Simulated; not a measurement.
**LaH3 (model cell, started as ReO3 type): a soft mode frozen in**

Wanted: the energy along a soft mode of LaH3 (model cell, started as ReO3 type) and the structure at the end.

Calculated with an electronic-structure code; DFT PBE, scalar-relativistic, plane waves, PAW.

Report form: the programs' logs are mostly left out.

The structure was built from a prototype and need not be the compound's stable phase.

## (1) The starting structure

Symmetry: Pm-3m, No. 221, cubic system. Conventional cell: a = 4.631 Å, b = 4.631 Å, c = 4.631 Å, α = 90.00°, β = 90.00°, γ = 90.00°. Nearest to La lie 6 H at 2.32 Å. Nearest to H lie 2 La at 2.32 Å. Farther neighbours are not listed.

Coordinates:

```cif
data_structure
_symmetry_space_group_name_H-M 'P 1'
_symmetry_Int_Tables_number 1
_cell_length_a 4.6307
_cell_length_b 4.6307
_cell_length_c 4.6307
_cell_angle_alpha 90.000
_cell_angle_beta 90.000
_cell_angle_gamma 90.000
_cell_volume 99.30
loop_
_atom_site_label
_atom_site_type_symbol
_atom_site_fract_x
_atom_site_fract_y
_atom_site_fract_z
_atom_site_occupancy
La1 La 0.00000 0.00000 0.00000 1
H2 H 0.50000 0.00000 0.00000 1
H3 H 0.00000 0.50000 0.00000 1
H4 H 0.00000 0.00000 0.50000 1
```

## (2) The dispersion

The cell comes from relaxations at this level that are not shown. Stability and thermal properties need the whole zone. Linear response on a 4×4×4 q mesh gives force constants as far as a supercell of that size would, and the tensors from the zone-centre run are typed in so that the long-range dipole term is interpolated apart.

File input.yaml:

```yaml
crystal:
  lattice:
    - [4.6307254112, 0.0, 0.0]
    - [0.0, 4.6307254112, 0.0]
    - [0.0, 0.0, 4.6307254112]
  atoms:
    - { symbol: La, position: [0.0, 0.0, 0.0] }
    - { symbol: H, position: [0.5, 0.0, 0.0] }
    - { symbol: H, position: [0.0, 0.5, 0.0] }
    - { symbol: H, position: [0.0, 0.0, 0.5] }
kpoints:
  mp_grid: { grid: [8, 8, 8] }
hamiltonian:
  xc: pbe
scf:
  occupations: { method: fixed }
output:
  eigenvalues: true
phonons:
  method: dfpt
  qmesh: [4, 4, 4]
  temperatures: { t_max: 1000, t_step: 50 }
  qpath:
    path:
      - [[0.0, 0.0, 0.0], [0.0, 0.5, 0.0], [0.5, 0.5, 0.0], [0.0, 0.0, 0.0], [0.5, 0.5, 0.5], [0.0, 0.5, 0.0]]
      - [[0.5, 0.5, 0.5], [0.5, 0.5, 0.0]]
    npoints: 10
  non_analytic_term:
    high_frequency_dielectric_tensor: [[3.1192, 0.0, 0.0], [0.0, 3.1192, 0.0], [0.0, 0.0, 3.1192]]
    born_effective_charges:
      - { species: La, tensor: [[3.2115, 0.0, 0.0], [0.0, 3.2115, 0.0], [0.0, 0.0, 3.2115]] }
      - { species: H, tensor: [[-1.8968, 0.0, 0.0], [0.0, -0.6573, 0.0], [0.0, 0.0, -0.6573]] }
      - { species: H, tensor: [[-0.6573, 0.0, 0.0], [0.0, -1.8968, 0.0], [0.0, 0.0, -0.6573]] }
      - { species: H, tensor: [[-0.6573, 0.0, 0.0], [0.0, -0.6573, 0.0], [0.0, 0.0, -1.8968]] }
    source: "zone-centre run at this cell"
```

Command:

```sh
> dft run input.yaml --threads 4 --pin off --max-ram 7168MiB --backend cpu --events-out ev --progress --plain --runs-dir out
```

The job ended after 3.6 min (4 threads of Arm Neoverse V2, shared host; peak memory 1.5 GiB; 14 min of CPU time).

Numbers from this step:

```
gap on the k-mesh                                       : 2.199 eV
volume per atom                                         : 24.82 Å³
sum-rule residual before enforcement                    : 1.08e-4 eV/Å²
lowest frequency on the path                            : -254.3 cm⁻¹
point group                                             : m-3m
highest frequency on the path or at a solved wavevector : 1534 cm⁻¹
highest optical mode at the zone centre (no LO-TO term) : 1140 cm⁻¹
lowest optical zone-centre mode                         : -254.3 cm⁻¹
lowest mode on the q mesh (acoustic modes at Γ apart)   : -254.3 cm⁻¹
```

Frequencies (cm⁻¹) solved at each irreducible wavevector; negative means imaginary. Frequencies by wavevector, by row:

| q in reciprocal lattice units | star | mode 1 | mode 2 | mode 3 | mode 4 | mode 10 | mode 11 | mode 12 |
| --- | --- | --- | --- | --- | --- | --- | --- | --- |
| 0 0 0 | 1 | -254.3 | -254.3 | -254.3 | 0 | 1140 | 1140 | 1140 |
| 0 0 0.25 | 6 | -204.2 | -204.2 | -189.5 | -20.2 | 1140 | 1140 | 1429 |
| 0 0 -0.5 | 3 | -200.2 | -200.2 | -92.7 | -28.2 | 1139 | 1139 | 1470 |
| 0 0.25 0.25 | 12 | -163.3 | -29.1 | 49.2 | 79 | 1140 | 1254 | 1448 |
| 0 0.25 -0.5 | 12 | -43.8 | -36 | 35.9 | 106.4 | 1139 | 1281 | 1482 |
| 0 -0.5 -0.5 | 3 | -40.2 | 92.5 | 92.5 | 136.8 | 1139 | 1341 | 1505 |
| 0.25 0.25 0.25 | 8 | -148.8 | 12.8 | 12.8 | 88.2 | 1254 | 1254 | 1466 |
| 0.25 0.25 -0.5 | 12 | -89 | 14.2 | 84.5 | 87 | 1254 | 1296 | 1496 |
| 0.25 -0.5 -0.5 | 6 | 82.6 | 90.6 | 90.6 | 133.4 | 1271 | 1341 | 1517 |
| -0.5 -0.5 -0.5 | 1 | 121.1 | 121.1 | 121.1 | 129.9 | 1341 | 1341 | 1534 |

Interpolated from a 4×4×4 q mesh, with the LO-TO term (at Γ the limit along the path; where Γ stands inside the path, tables give the limit on arrival). Phonon branches along the path, in cm⁻¹:

| point | branch 1 | branch 2 | branch 3 | branch 4 | branch 9 | branch 10 | branch 11 | branch 12 |
| --- | --- | --- | --- | --- | --- | --- | --- | --- |
| Γ | -254 | -254 | -254 | 0 | 321 | 1140 | 1140 | 1384 |
| halfway | -204 | -204 | -190 | -20 | 403 | 1140 | 1140 | 1429 |
| X | -200 | -200 | -93 | -28 | 456 | 1139 | 1139 | 1470 |
| halfway | -44 | -36 | 36 | 106 | 533 | 1139 | 1281 | 1482 |
| M | -40 | 92 | 92 | 137 | 582 | 1139 | 1341 | 1505 |
| halfway | -163 | -29 | 49 | 79 | 481 | 1140 | 1254 | 1448 |
| Γ | -254 | -254 | -254 | 0 | 321 | 1140 | 1140 | 1384 |
| halfway | -149 | 13 | 13 | 88 | 494 | 1254 | 1254 | 1466 |
| R | 121 | 121 | 121 | 130 | 550 | 1341 | 1341 | 1534 |
| halfway | -89 | 14 | 84 | 87 | 534 | 1254 | 1296 | 1496 |
| X | -200 | -200 | -93 | -28 | 456 | 1139 | 1139 | 1470 |
| jump to R | 121 | 121 | 121 | 130 | 550 | 1341 | 1341 | 1534 |
| halfway | 83 | 91 | 91 | 133 | 566 | 1271 | 1341 | 1517 |
| M | -40 | 92 | 92 | 137 | 582 | 1139 | 1341 | 1505 |

Symmetry leaves 10 wavevectors to solve. The lowest mode among them, the acoustic zeros apart, lies at Γ and is imaginary, 254.3i cm⁻¹, so the energy falls along it.

## (3) The mode frozen in, largest atomic shift 0 Å

The mode followed lies at Γ with frequency 254.3i cm⁻¹ and is 3-fold degenerate, the softest among the wavevectors solved. At small amplitude the distorted cell has space group no. 115 by a symmetry search on the positions. The undistorted cell that holds it gives the zero of energy on the same k mesh.

input.yaml, the sections that differ from step 2:

```yaml
scf:
  occupations: { method: gaussian, width: 0.02 }
output:
  forces: true
  stress: true
  eigenvalues: true
# crystal, kpoints, hamiltonian: as in step 2
# phonons: removed
```

Run time: 0.65 s. Hardware: 4 threads; peak memory 0.37 GiB; 2.1 s of CPU time.

Numbers from this step:

```yaml
pressure: -0.003839 GPa
energy_from_the_undistorted_cell: 0 meV/atom
```

At this level the gap is 2.20 eV on the k-mesh of the self-consistent run, which can miss the band edges.

## (4) The mode frozen in, largest atomic shift 0.32 Å

The atoms are moved along the unstable eigenvector, the largest shift by 0.32 Å, with the cell fixed.

input.yaml, the sections that differ from step 3:

```yaml
crystal:
  lattice:
    - [4.6307254112, 0.0, 0.0]
    - [0.0, 4.6307254112, 0.0]
    - [0.0, 0.0, 4.6307254112]
  atoms:
    - { symbol: La, position: [0.0, 0.0, 0.0] }
    - { symbol: H, position: [0.5, 0.0691036439, 0.0] }
    - { symbol: H, position: [0.0, 0.5, 0.0] }
    - { symbol: H, position: [0.0, -0.0691036439, 0.5] }
# kpoints, hamiltonian, scf, output: as in step 3
```

It took 1.8 s on 4 threads; peak memory 0.44 GiB; 6.7 s of CPU time.

Numbers from this step:

```
pressure                         : -0.6882 GPa
gap on the k-mesh                : 2.127 eV
energy from the undistorted cell : -3.363 meV/atom
```

The energy, extrapolated to zero smearing, is -3.36 meV/atom against the undistorted cell.

The run ends at a pressure of -0.69 GPa, with forces up to 0.011 eV/Å.

## (5) Energy along the mode, all amplitudes (two of the runs are shown above)

An imaginary frequency means negative curvature, so the energy should fall and then rise again as anharmonic terms take over.

This step gave:

```yaml
depth_at_the_lowest_point_sampled: 3.363 meV/atom
largest_atomic_shift_at_that_point: 0.32 Å
```

Energy from the parent against largest atomic shift:

| largest atomic shift (Å) | energy from the parent (meV/atom) |
| --- | --- |
| 0.000 | 0 |
| 0.040 | -0.095 |
| 0.080 | -0.372 |
| 0.140 | -1.06 |
| 0.220 | -2.25 |
| 0.320 | -3.36 |
| 0.450 | -2.16 |
| 0.600 | 6.57 |

Displacement at unit largest shift by atom:

| atom | x (Å) | y (Å) | z (Å) | size |
| --- | --- | --- | --- | --- |
| La1 | 0.00 | 0.00 | 0.00 | 0.00 |
| H2 | 0.00 | 1.00 | 0.00 | 1.00 |
| H3 | 0.00 | 0.00 | 0.00 | 0.00 |
| H4 | 0.00 | -1.00 | 0.00 | 1.00 |

The lowest of the steps tried is at 0.32 Å, 3.36 meV/atom below the parent; the bottom of the well need not coincide with a step.

## (6) Relaxing from the distorted cell

Starting from the lowest point found, all atoms and the cell are let go, so that strain and other modes of the same symmetry can join in.

input.yaml, as its differences from that of step 4:

```diff
@@ -15,3 +15,3 @@
 scf:
-  occupations: { method: gaussian, width: 0.02 }
+  occupations: { method: fixed }
 output:
@@ -20 +20,6 @@
   eigenvalues: true
+relax:
+  adjacent_minimum: "off"
+  f_tol: 0.002
+  max_steps: 120
+  cell: { stress_tol: 0.03 }
```

Run time: 16 s. Hardware: 4 threads; peak memory 0.48 GiB.

Step by step:

| step | energy less that of the first step (eV) | largest force component (eV/Å) | pressure (GPa) | volume (Å³) |
| --- | --- | --- | --- | --- |
| 1 | 0.0000 | 0.0105 | -0.69 | 99.30 |
| 2 | -0.0121 | 0.0463 | 0.12 | 95.45 |
| 3 | -0.0181 | 0.0432 | -0.35 | 92.94 |
| 4 | -0.0198 | 0.0129 | 0.03 | 93.36 |
| 5 | -0.0203 | 0.0020 | 0.01 | 92.90 |
| 6 | -0.0203 | 0.0001 | 0.00 | 92.84 |
| 7* | -0.0183 | 0.0001 | -0.02 | 92.84 |

Relaxation steps marked * repeat the geometry before them on a plane-wave basis chosen anew for their cell, so energy and pressure can jump there.

Forces are held to the 8 operations that the run works with; a distortion that breaks them can't arise in this run.

| conventional cell, symmetrised | before | after | change |
| --- | --- | --- | --- |
| a (Å) | 4.631 | 4.508 | -2.6 % |
| b (Å) | 4.631 | 4.508 | -2.6 % |
| c (Å) | 4.631 | 4.568 | -1.4 % |
| volume (Å³/atom) | 24.82 | 23.21 | -6.5 % |

The atoms that moved most (Å, as changes of fractional coordinates times the final cell):

| atom | dx | dy | dz | length |
| --- | --- | --- | --- | --- |
| H4 | 0.000 | -0.208 | 0.000 | 0.208 |
| H2 | 0.000 | 0.208 | 0.000 | 0.208 |

The relaxed structure:

```xyz
4
Lattice="4.5082 0.0000 0.0000 0.0000 4.5679 0.0000 0.0000 0.0000 4.5082" Properties=species:S:1:pos:R:3 pbc="T T T"
La    0.0000    0.0000    0.0000
H     2.2541    0.5233    0.0000
H     0.0000    2.2839    0.0000
H     0.0000   -0.5233    2.2541
```

Numbers from this step:

- pressure: -0.01583 GPa
- gap on the k-mesh: 1.811 eV
- volume per atom: 23.21 Å³

The distorted start has space group P-4m2; the relaxation ends in P-4m2.

## (7) The new phase in its own primitive cell

The relaxed structure is symmetrised, reduced to its primitive cell and relaxed tightly, as its phonons need.

File input.yaml:

```yaml
crystal:
  lattice:
    - [4.5082434784, 0.0, 0.0]
    - [0.0, 4.5082434784, 0.0]
    - [0.0, 0.0, 4.5678647177]
  atoms:
    - { symbol: La, position: [0.0, 0.0, 0.0] }
    - { symbol: H, position: [0.0, 0.5, 0.8854279933] }
    - { symbol: H, position: [0.0, 0.0, 0.5] }
    - { symbol: H, position: [0.5, 0.0, 0.1145720067] }
kpoints:
  mp_grid: { grid: [6, 6, 6] }
hamiltonian:
  xc: pbe
scf:
  occupations: { method: fixed }
output:
  forces: true
  stress: true
  eigenvalues: true
relax:
  adjacent_minimum: "off"
  f_tol: 0.001
  max_steps: 60
  cell: { stress_tol: 0.01 }
```

Wall time 4.3 s (4 threads); peak memory 0.43 GiB.

Little changed from the start: no atom moved by 0.005 Å and no cell edge by 0.1 %.

This step gave:

- pressure: -0.001327 GPa
- gap on the k-mesh: 1.806 eV
- volume per atom: 23.19 Å³
- direct gap on mesh: 2.192 eV

The largest force component left is 0.11 meV/Å and the pressure is -0.001 GPa, within the tolerances set. The cell now holds 23.19 Å³/atom.

## (8) Modes of the new phase, k-mesh 6×6×6

A relaxed structure may still be a saddle point, so its zone-centre modes are computed. The response to a homogeneous field gives the Born charges and the dielectric tensor, and its change with displacement the Raman tensors.

File input.yaml:

```yaml
crystal:
  lattice:
    - [4.5061425101, 0.0, 0.0]
    - [0.0, 4.5061425101, 0.0]
    - [0.0, 0.0, 4.5672932976]
  atoms:
    - { symbol: La, position: [0.0, 0.0, 0.0] }
    - { symbol: H, position: [0.0, 0.5, 0.8849654531] }
    - { symbol: H, position: [0.0, 0.0, 0.5] }
    - { symbol: H, position: [0.5, 0.0, 0.1150345469] }
kpoints:
  mp_grid: { grid: [6, 6, 6] }
hamiltonian:
  xc: pbe
scf:
  occupations: { method: fixed }
output:
  eigenvalues: true
phonons:
  method: dfpt
  dielectric: true
  rigid_motions: translations
  raman: true
```

Wall time 52 s (4 threads); peak memory 0.97 GiB.

This step gave:

```yaml
sum_rule_residual_before_enforcement: 2.05e-4 eV/Å²
miss_of_the_charge_sum_rule: 0.009626 e
estimated_error_of_the_dielectric_tensor: 0.01358
estimated_error_of_the_born_charges: 0.02467 e
point_group: -42m
highest_optical_mode_at_the_zone_centre_no_lo_to_term: 1188 cm⁻¹
lowest_optical_zone_centre_mode: -220.5 cm⁻¹
mean_high_frequency_dielectric_constant: 3.335
largest_born_charge_third_of_the_trace: 3.077 e
top_of_the_zone_centre_spectrum_with_the_field: 1425 cm⁻¹
```

Without the LO-TO term. Patterns of degenerate modes are one choice out of their space. The modes at Γ (shares of kinetic energy by element, %) (negative means imaginary):

| mode | frequency (cm⁻¹) | symmetry | La % | H % |
| --- | --- | --- | --- | --- |
| 1 | -220.5 | E | 0 | 100 |
| 2 | -220.5 | E | 0 | 100 |
| 3 | 0.0 | acoustic | 98 | 2 |
| 4 | 0.0 | acoustic | 98 | 2 |
| 5 | 0.0 | acoustic | 98 | 2 |
| 6 | 168.2 | E | 1 | 99 |
| 7 | 168.2 | E | 1 | 99 |
| 8 | 486.2 | A1 | 0 | 100 |
| 9 | 502.1 | B2 | 1 | 99 |
| 10 | 1131.0 | E | 1 | 99 |
| 11 | 1131.0 | E | 1 | 99 |
| 12 | 1188.0 | B2 | 1 | 99 |

Displacements in mode 1 (-220.5 cm⁻¹), the largest set to 1:
```
La1  0.00  0.00  0.00
H2   1.00  0.00  0.00
H3  -0.86 -0.01  0.00
H4  -0.01  0.01  0.00
```

Displacements in mode 11 (1131.0 cm⁻¹), the largest set to 1:
```
La1 -0.01  0.00  0.00
H2  -0.01  0.00  0.00
H3  -0.02  0.00  0.00
H4   1.00  0.00  0.00
```

Optical modes at the zone centre, without and with the macroscopic field of the longitudinal modes; each column is sorted by frequency, so a row need not hold one and the same mode. Modes with and without the field, by row:

| rank among optical modes | no field (cm⁻¹) | q along (1, 0, 0) (cm⁻¹) | q along (0, 0, 1) (cm⁻¹) |
| --- | --- | --- | --- |
| 1 | -220.5 | -220.5 | -220.5 |
| 2 | -220.5 | -220 | -220.5 |
| 3 | 168.2 | 168.2 | 168.2 |
| 4 | 168.2 | 351.2 | 168.2 |
| 5 | 486.2 | 486.2 | 486.2 |
| 6 | 502.1 | 502.1 | 565.5 |
| 7 | 1131 | 1131 | 1131 |
| 8 | 1131 | 1188 | 1131 |
| 9 | 1188 | 1361 | 1425 |

Born charge (rows field, columns displacement) (e), principal values of the symmetric part by kind of site:

| atom | atoms with these values | low | middle | high | mean |
| --- | --- | --- | --- | --- | --- |
| La1 | 1 | 3.06 | 3.08 | 3.08 | 3.08 |
| H2 | 2 | -1.83 | -0.63 | -0.56 | -1.01 |
| H3 | 1 | -1.93 | -0.62 | -0.62 | -1.06 |

In full for La1:

```
3.08 0.00 0.00
0.00 3.08 0.00
0.00 0.00 3.06
```

High-frequency dielectric tensor:

```
3.30 0.00 0.00
0.00 3.30 0.00
0.00 0.00 3.40
```

Transverse modes; imaginary modes are left out. Infrared lines, with heights relative to the strongest:

| position (cm⁻¹) | label | relative intensity |
| --- | --- | --- |
| 168 | E | 26 |
| 486 | A1 | 0.0 |
| 502 | B2 | 10 |
| 1131 | E | 100 |
| 1188 | B2 | 57 |

Activity x (w_L - w)^4 (n + 1)/w, 532 nm, 300 K; imaginary modes are left out; the tensors are static ones, while 532 nm light lies above the computed direct gap, where resonance would change the heights; modes without the macroscopic field alone. Raman lines, with heights relative to the strongest:

| position (cm⁻¹) | label | relative intensity |
| --- | --- | --- |
| 168 | E | 20 |
| 486 | A1 | 100 |
| 502 | B2 | 9.4 |
| 1131 | E | 25 |
| 1188 | B2 | 0.1 |

Before it was imposed, the acoustic sum rule was missed by 2.0e-4 eV/Å² and the charge sum rule by 0.0096 e. Small misses are needed for a sound result but don't prove that mesh and cutoff are converged. The lowest optical mode is imaginary, 220.5i cm⁻¹, so the energy falls along it.

## (9) Summary of results

| Quantity | Value |
| --- | --- |
| unstable mode of the parent | q = (0, 0, 0), 254i cm⁻¹ |
| depth at the lowest point sampled | 3.36 meV/atom |
| largest atomic shift at that point | 0.32 Å |
| space group reached (within 0.01 Å) | P-4m2 |
| energy gained over the parent (first relaxation, on the mesh of the frozen mode) | 7.95 meV/atom |
| volume per atom, phase reached | 23.2 Å³ |
| gap on the k-mesh, phase reached | 1.81 eV |
| lowest optical zone-centre mode, phase reached | -221 cm⁻¹ |
| highest optical mode at the zone centre (no LO-TO term), phase reached | 1188 cm⁻¹ |

Along this mode the structure falls into P-4m2, 7.95 meV/atom below the parent. At the parent's cell the well is 3.363 meV/atom deep on the steps tried, with its lowest point at a shift of 0.32 Å. Relaxing atoms and cell changes the gain by +4.59 meV/atom against the lowest step (energies at zero smearing). The new phase still has an imaginary mode at the zone centre of its cell, so it is a saddle point on the way to a lower structure. Of the 6 patterns followed to their end from this parent, this one ends 229 meV/atom above the lowest, Cmcm. Each path keeps the symmetry of its pattern, so a lower phase may lie along a pattern not tried. Spin-orbit coupling is left out, which can matter for the heavy elements here. The starting cell was built on a prototype and not taken from a measurement, so the phase need not exist.

[Logs are printed without paths, hosts, clocks, repeated set-up lines and the standing remarks that a program may print on its own settings, such as how far it seeks lower states.]

[Hosts, paths, dates, database ids (printed as entryN), source tags and the programs' standing remarks are cut or masked in the printed files.]
